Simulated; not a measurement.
## 2H-LaI2 monolayer in a perpendicular field

Aim: how the 2H-LaI2 monolayer screens a field along its normal, and what the field does to its bands. A positive field points along +c.

Method: plane-wave DFT, PBE-D3(BJ), built-in PAW (set soft_1); PAW set soft_1.

Most raw output is cut from this account.

## (1) The structure

The cell holds 3 atoms: 2 I and 1 La. Its edges and angles: a = 4.442 Å, b = 4.442 Å, c = 39.793 Å, α = 90.0°, β = 90.0°, γ = 120.0°. Vacuum lies along c.

Structure file:

```cif
data_structure
_symmetry_space_group_name_H-M 'P 1'
_symmetry_Int_Tables_number 1
_cell_length_a 4.4419
_cell_length_b 4.4419
_cell_length_c 39.7926
_cell_angle_alpha 90.000
_cell_angle_beta 90.000
_cell_angle_gamma 120.000
_cell_volume 679.95
loop_
_atom_site_label
_atom_site_type_symbol
_atom_site_fract_x
_atom_site_fract_y
_atom_site_fract_z
_atom_site_occupancy
I1 I 0.33333 0.66667 0.44481 1
La2 La 0.00000 0.00000 0.50000 1
I3 I 0.33333 0.66667 0.55519 1
```

## (2) Relaxing the slab

The starting cell is a guess, so the in-plane lattice and the atoms are relaxed first, with the slab cut off from its images along the normal.

Input file input.yaml:

```yaml
crystal:
  lattice:
    - [4.441932, 0.0, 0.0]
    - [-2.220966, 3.8468259539, 0.0]
    - [0.0, 0.0, 39.7926448909]
  atoms:
    - { symbol: I, position: [0.3333333333, 0.6666666667, 0.444805819] }
    - { symbol: La, position: [0.0, 0.0, 0.5], spin: 1.0 }
    - { symbol: I, position: [0.3333333333, 0.6666666667, 0.555194181] }
  periodic: [true, true, false]
magnetization:
  spin_polarized: true
kpoints:
  mp_grid: { grid: [12, 12, 1] }
hamiltonian:
  xc: pbe
  dispersion: d3bj
  pseudopotentials: { kind: paw, paw: { folder: soft_1 } }
scf:
  occupations: { method: fermi_dirac, width: 0.05 }
  convergence: { dr2_threshold: 1.0e-09 }
relax:
  f_tol: 0.004
  max_steps: 90
  cell: {}
output:
  write_potential: true
  write_density: true
  volumetric_format: npy
```

Launch:

```sh
> dft run input.yaml --threads 4 --pin off --max-ram 6144MiB --backend cpu --events-out ev --progress --plain --runs-dir out
```

Elapsed: 2.1 min, on 4 threads of Arm Neoverse V1, shared host; peak memory 1.3 GiB; 8.3 min of CPU time.

Relaxation path:

```tsv
step	energy less that of the first step (eV)	largest force component (eV/Å)	volume (Å³)
1	0.0000	0.5983	679.95
2	-0.1307	0.0419	661.73
3	-0.1552	0.0733	643.10
4	-0.1672	0.0071	619.18
5	-0.1674	0.0000	621.53
6*	-0.1667	0.0000	621.53
```

Relaxation steps marked * repeat the geometry before them on a plane-wave basis chosen anew for their cell, so energy and pressure can jump there.

The run keeps the 12 symmetry operations that it works with, so distortions that break them were not tested.

```tsv
cell as run	before	after	change
a (Å)	4.442	4.247	-4.4 %
b (Å)	4.442	4.247	-4.4 %
```

The atoms that moved most (Å, along periodic axes as changes of fractional coordinates times the final cell, across vacuum about the mean position):

```tsv
atom	dx	dy	dz	length
I3	0.000	0.000	-0.070	0.070
I1	0.000	0.000	0.070	0.070
```

The relaxed structure:

```xyz
3
Lattice="4.2468 0.0000 0.0000 -2.1234 3.6779 0.0000 0.0000 0.0000 39.7926" Properties=species:S:1:pos:R:3
I     0.0000    2.4519   17.7698
La    0.0000    0.0000   19.8963
I     0.0000    2.4519   22.0229
```

Numbers from this step:

```yaml
energy_at_zero_smearing: -21281.3638 eV
total_moment: 0.9969 μB
site_moments: 0.01090, 0.3792, 0.01090 μB
```

Site moment by atom:

```tsv
atom	site moment (μB)
I1	0.011
La2	0.379
I3	0.011
```

The lattice constant a goes from 4.442 to 4.247 Å.

## (3) Single point, field 0

A sawtooth potential applies the field, turning back in the middle of the vacuum. With the dipole correction the typed value is the field outside the slab. The induced dipole is small, so the SCF threshold is tight.

The cell differs from the one that the last finished run ended in (c 39.793 → 22.253 Å).

Input file input.yaml:

```yaml
crystal:
  lattice:
    - [4.2468165938, 0.0, 0.0]
    - [-2.1234082969, 3.6778510554, 0.0]
    - [0.0, 0.0, 22.2530678535]
  atoms:
    - { symbol: I, position: [0.3333333333, 0.6666666667, 0.4044386176], spin: 0.01 }
    - { symbol: La, position: [0.0, 0.0, 0.5], spin: 0.38 }
    - { symbol: I, position: [0.3333333333, 0.6666666667, 0.5955613824], spin: 0.01 }
magnetization:
  spin_polarized: true
kpoints:
  mp_grid: { grid: [12, 12, 1] }
  band_path:
    path: [[0, 0, 0], [0.5, 0, 0], [0.33333333, 0.33333333, 0], [0, 0, 0]]
    npoints: 16
hamiltonian:
  xc: pbe
  dispersion: d3bj
  pseudopotentials: { kind: paw, paw: { folder: soft_1 } }
scf:
  occupations: { method: fermi_dirac, width: 0.02585 }
  convergence: { dr2_threshold: 1.0e-10 }
efield:
  axis: 3
  dipole_correction: true
  ramp_position: 0.97
  ramp_width: 0.06
  amplitude: 0
output:
  dos: { projected: true, e_range: [-6, 5] }
  write_potential: true
  write_density: true
  volumetric_format: npy
  elf: true
```

Run time: 24 s. Hardware: 4 threads; peak memory 0.86 GiB; 93 s of CPU time.

Numbers from this step:

- total moment: 0.9999 μB
- site moments: 0.01096, 0.3804, 0.01096 μB
- dipole along the normal: -6.11e-7 e·Å
- gap along the path: 0.3589 eV
- ionisation energy, upper face: 3.914 eV
- electron affinity, upper face: 3.555 eV
- gap, the smaller of path and mesh: 0.3589 eV

Running mean over a fixed 2.5 Å (it still follows the layers) of the planar mean; the ramp of the sawtooth is left out. Table of electron's electrostatic potential energy less the Fermi level by z:

z (Å), electron's electrostatic potential energy less the Fermi level (eV) and a bar from the least value:
```
      3.0       3.76 ##############################
      3.5       3.76 ##############################
      4.0       3.76 ##############################
      4.5       3.76 ##############################
      5.0       3.75 ##############################
      5.5       3.75 ##############################
      6.0       3.72 ##############################
      6.5       3.59 ##############################
      7.0       2.98 ############################
      7.5       1.34 #######################
      8.0      -0.57 #################
      8.5      -2.39 ############
      9.0      -3.64 ########
      9.5      -5.10 ####
     10.0      -6.00 #
     10.5      -6.45 
     11.0      -6.13 #
     11.5      -6.34 
     12.0      -6.30 
     12.5      -5.63 ##
     13.0      -4.37 ######
     13.5      -3.05 ##########
     14.0      -1.54 ##############
     14.5       0.39 ####################
     15.0       2.23 ##########################
     15.5       3.39 #############################
     16.0       3.68 ##############################
     16.5       3.74 ##############################
     17.0       3.75 ##############################
     17.5       3.76 ##############################
     18.0       3.76 ##############################
     18.5       3.76 ##############################
     19.0       3.76 ##############################
```

The density of states has structure finer than the step of the table below, so its rows give means over 0.25 eV, whole bins alone (the curve runs from -6 to 0.78 eV). Peaks (eV: height): total -4.730: 9.56, -4.650: 10.1, -4.260: 11.3, -4.130: 8.08, -3.900: 8.49, -3.550: 9.97, -3.190: 11.2; up -4.730: 5.68, -4.320: 5.46, -4.210: 6.71, -3.960: 4.47, -3.600: 5.85, -3.190: 6.41, 0.730: 6.84; down -4.650: 7.66, -4.260: 5.69, -4.130: 7.13, -3.900: 5.06, -3.550: 6.14, -3.160: 5.10, 0.510: 4.45.

Table of density of states by energy, zero at the Fermi level of the run, which the smearing sets inside the gap; means over each step; values in states/eV a cell:

```tsv
energy (eV)	total	up	down
-5.50	0	0	0
-5.25	0.154	0.154	0
-5.00	2.36	1.58	0.783
-4.75	7.12	3.68	3.44
-4.50	3.86	1.49	2.37
-4.25	7.37	3.75	3.63
-4.00	4.43	2.24	2.20
-3.75	6.06	2.99	3.06
-3.50	7.65	3.70	3.95
-3.25	7.87	4.04	3.82
-3.00	1.64	0.388	1.25
-2.75	0	0	0
-2.50	0	0	0
-2.25	0	0	0
-2.00	0	0	0
-1.75	0	0	0
-1.50	0	0	0
-1.25	0	0	0
-1.00	0	0	0
-0.75	1.04	1.04	0
-0.50	2.26	2.26	0
-0.25	0.598	0.598	0
0.00	0	0	0
0.25	1.65	0	1.65
0.50	2.40	0.328	2.07
```

Projected DOS per atom over height of the atomic layer and energy from the Fermi level. Layers: I La I from below.

Ten even steps from '_' (0.00 states/eV) to '@' (3.23 states/eV), each cell a mean:
```
__@@__
__++__
______
__::__
__++__
______
______
______
______
______
______
______
**..**
@@..@@
%%::%%
**::**
##--##
##--##
--::--
______
______
______
```
Columns: height of the atomic layer (Å) from 9 to 13.3; rows upwards: energy from the Fermi level (eV) from -5.96 to 0.7.

Projected DOS per atom, spin up over height of the atomic layer and energy from the Fermi level. Layers: I La I from below.

Ten even steps from '_' (0.00 states/eV) to '@' (2.02 states/eV), each cell a mean:
```
__@@__
______
______
__==__
__@@__
______
______
______
______
______
______
______
==..==
##..##
##::##
==..==
**::**
++::++
--::--
______
______
______
```
Columns: height of the atomic layer (Å) from 9 to 13.3; rows upwards: energy from the Fermi level (eV) from -5.96 to 0.7.

Projected DOS per atom, spin down over height of the atomic layer and energy from the Fermi level. Layers: I La I from below.

Ten even steps from '0' (0.00 states/eV) to '9' (1.74 states/eV), each cell a mean:
```
060
090
000
000
000
000
000
000
000
000
000
000
717
919
828
626
626
848
212
000
000
000
```
Columns: height of the atomic layer (Å) from 9 to 13.3; rows upwards: energy from the Fermi level (eV) from -5.96 to 0.7.

Deep bands are left out, so band numbers here count from the lowest band kept and differ from the log's. Electronic bands along the path, in eV, zero at the Fermi level of the run, which the smearing sets inside the gap; # counts the bands kept:

```tsv
point	up #7	up #8	up #9	up #10	down #7	down #8	down #9	down #10
Γ	-0.30	0.49	0.89	0.89	0.50	0.83	1.10	1.10
halfway	-0.59	0.68	0.82	0.91	0.35	0.90	1.04	1.04
M	-0.69	0.77	0.81	0.86	0.20	0.92	1.03	1.04
halfway	-0.46	0.77	0.84	0.87	0.47	0.99	1.01	1.02
K	-0.16	0.66	0.84	0.95	0.81	0.93	0.99	1.04
halfway	-0.59	0.68	0.82	0.91	0.39	0.89	1.02	1.04
Γ	-0.30	0.49	0.89	0.89	0.50	0.83	1.10	1.10
```

Spin density in the ca plane at fractional y = 0.667, with atoms of I within 0.2 Å of it.

Ten even steps from '0' (-0.003 e/Å³) to '9' (0.066 e/Å³), each cell a mean:
```
00000000000000000000001368631100000000000000
00000000000000000000011379731100000000000000
00000000000000000000001368631100000000000000
00000000000000000000001245421000000000000000
00000000000000000000000123211000000000000000
00000000000000000000000011100000000000000000
00000000000000001100000000000000001000000000
00000000000000001100000000000000001000000000
00000000000000000000000011100000000000000000
00000000000000000000000122210000000000000000
00000000000000000000001245421000000000000000
```
Columns run along c (16.0 Å, from fractional 0.09 to 0.81 of the cell), rows up along a (4.2 Å). Atoms in or near the plane, at fractional coordinates: I at (0.40, 0.33), I at (0.60, 0.33).

Valence density in the ca plane at fractional y = 0.667, with atoms of I within 0.2 Å of it. It is the smooth field of the valence electrons, not physical close to the nuclei.

Ten steps, logarithmic in the rise over the least value, from '0' (0 e/Å³) to '9' (13 e/Å³), each cell a mean:
```
00000000000000000001111122211111000000000000
00000000000000000000000122211000000000000000
00000000000000000001111122211111000000000000
00000000000000000112211111111122110000000000
00000000000000001233332111112333321000000000
00000000000000012367643210113467642100000000
00000000000000013589963210123699953100000000
00000000000000013589973210123699953100000000
00000000000000012468753210113478742100000000
00000000000000001234432111112334321000000000
00000000000000000122221111111222210000000000
```
Columns run along c (16.0 Å, from fractional 0.09 to 0.81 of the cell), rows up along a (4.2 Å). Atoms in or near the plane, at fractional coordinates: I at (0.40, 0.33), I at (0.60, 0.33).

Electrostatic potential energy in the ca plane at fractional y = 0.667, with atoms of I within 0.2 Å of it. With pseudopotentials it is smooth inside the atoms' cores, unlike the true potential.

Values in eV, 6 rows by 16 columns, each cell a mean:
```
  4   4   4   4   4   4   3   2  -3  -7   0   3   4   4   4   4
  4   4   4   4   4   4   3   1  -2  -5   0   2   4   4   4   4
  4   4   4   4   4   3  -9 -16  -1   0  -5 -19  -1   4   4   4
  4   4   4   4   4   2 -25 -23  -5   2 -19 -19 -15   4   4   4
  4   4   4   4   4   2 -24 -27  -4   1 -17 -26 -12   4   4   4
  4   4   4   4   4   4  -3  -8  -1  -2  -2 -10   1   4   4   4
```
Columns run along c (16.0 Å, from fractional 0.09 to 0.81 of the cell; values clipped at the 3rd and 97th percentile), rows up along a (4.2 Å). Atoms in or near the plane, at fractional coordinates: I at (0.40, 0.33), I at (0.60, 0.33).

The gap is 0.36 eV, with the valence edge 3.91 eV and the conduction edge 3.56 eV under the upper vacuum level. Spin-orbit coupling, left out in this run, matters for the bands of elements this heavy.

## (4) Single point, field 0.1 V/Å

Edit input.yaml of step 3 so:

```diff
@@ -26,7 +26,6 @@
   dipole_correction: true
-  ramp_position: 0.97
-  ramp_width: 0.06
-  amplitude: 0
+  ramp_position: 0.9591
+  ramp_width: 0.0818
+  amplitude: 0.1
 output:
-  dos: { projected: true, e_range: [-6, 5] }
   write_potential: true
@@ -34,2 +33 @@
   volumetric_format: npy
-  elf: true
```

Wall time 23 s (4 threads); peak memory 0.85 GiB; 91 s of CPU time.

The dipole is 0.0528 e·Å, and the gap 0.359 eV.

## (5) Atoms held, field -0.1 V/Å

Edit input.yaml of step 4 so:

```diff
@@ -28,3 +28,3 @@
   ramp_width: 0.0818
-  amplitude: 0.1
+  amplitude: -0.1
 output:
```

Run time: 23 s. Hardware: 4 threads; peak memory 0.85 GiB.

The dipole is -0.0528 e·Å, and the gap 0.359 eV.

## (6) Response, atoms held

This step: plane-wave DFT, PBE-D3(BJ), built-in PAW (set soft_1); response to a field along the normal, atoms held; PAW set soft_1.

The dipoles give the slope, and the difference of two potentials shows where the field is screened.

This step gave:

| Item | Value |
| --- | --- |
| equivalent conductor thickness p/(ε₀AE) | 6.122 Å |
| distance between the outer atoms | 4.253 Å |

Table of dipole of the cell by applied field:

```tsv
applied field (V/Å)	dipole of the cell (e·Å)
-0.1000	-0.0528
0.0000	-6.1e-7
0.1000	0.0528
```

The total moment stays at 1.000 μB for applied field from -0.1 to 0.1 V/Å.

Local field over the applied field, running mean. From the potentials at -0.1 and 0.1 V/Å; running mean over 2.5 Å. Local field over applied field against z:

```tsv
z (Å)	local field over applied field
4.01	0.999
4.45	0.999
4.75	0.997
5.19	0.993
5.49	0.986
5.93	0.966
6.38	0.921
6.68	0.868
7.12	0.752
7.42	0.658
7.86	0.506
8.31	0.356
8.60	0.267
9.05	0.168
9.35	0.131
9.79	0.109
10.24	0.109
10.53	0.117
10.98	0.128
11.27	0.128
11.72	0.117
12.02	0.109
12.46	0.109
12.91	0.131
13.20	0.168
13.65	0.267
13.95	0.356
14.39	0.506
14.84	0.658
15.13	0.752
15.58	0.868
15.87	0.921
16.32	0.966
16.76	0.986
17.06	0.993
17.51	0.997
17.80	0.999
18.25	0.999
```

Electrons, planar mean, per unit field. Table of induced electron density by z:

z (Å), induced electron density (e/Å³ per V/Å) and a bar from the least value:
```
      4.5    0.00001 ###############
      5.0    0.00002 ###############
      5.5    0.00006 ###############
      6.0    0.00018 ################
      6.5    0.00050 #################
      7.0    0.00128 #####################
      7.5    0.00266 ###########################
      8.0    0.00331 ##############################
      8.5    0.00157 ######################
      9.0    0.00073 ##################
      9.5    0.00004 ###############
     10.0   -0.00073 ############
     10.5   -0.00024 ##############
     11.0    0.00037 #################
     11.5   -0.00033 #############
     12.0    0.00066 ##################
     12.5    0.00034 ################
     13.0   -0.00026 ##############
     13.5   -0.00117 ##########
     14.0   -0.00246 ####
     14.5   -0.00327 
     15.0   -0.00193 ######
     15.5   -0.00082 ###########
     16.0   -0.00030 ##############
     16.5   -0.00011 ##############
     17.0   -0.00004 ###############
     17.5   -0.00001 ###############
     18.0    0.00000 ###############
```

By hand: between -0.1 and 0.1 V/Å the dipole changes by 0.1057 e·Å, a slope of 0.5285 e·Å²/V. A perfect conductor of thickness t has p = ε₀AEt, so t = 180.95 × 0.5285 / 15.619 = 6.12 Å (e/ε₀ = 180.95 V·Å, A in Å²).

The induced dipole is that of a conductor 6.12 Å thick.

## (7) Summary of results

```yaml
gap_without_field: 0.359 eV
ionisation_energy_upper_face: 3.91 eV
electron_affinity_upper_face: 3.56 eV
equivalent_conductor_thickness_atoms_held: 6.12 Å
```

**Reading.** The induced dipole equals that of a perfect conductor 6.12 Å thick, while the outer atoms lie 4.25 Å apart; an out-of-plane ε follows only once a thickness t is chosen, by 1 − 1/ε = 6.12 Å / t. The gap stays within 0.01 eV of 0.36 eV over the fields run, up to 0.1 V/Å in size. Semilocal functionals give gaps that are too small, and excitons are not included. The magnetic order is the one reached from the typed start; other orders were not compared. Spin-orbit coupling is left out, which matters for the bands of elements this heavy.

[Logs are printed without paths, hosts, clocks, repeated set-up lines and the standing remarks that a program may print on its own settings, such as how far it seeks lower states.]

[Hosts, paths, dates, database ids (printed as entryN), source tags and the programs' standing remarks are cut or masked in the printed files.]

[Maps of the electrostatic potential energy from the program leave out the sawtooth potential of an applied field or a dipole correction, so their vacuum need not be flat; planar profiles and work functions include it.]
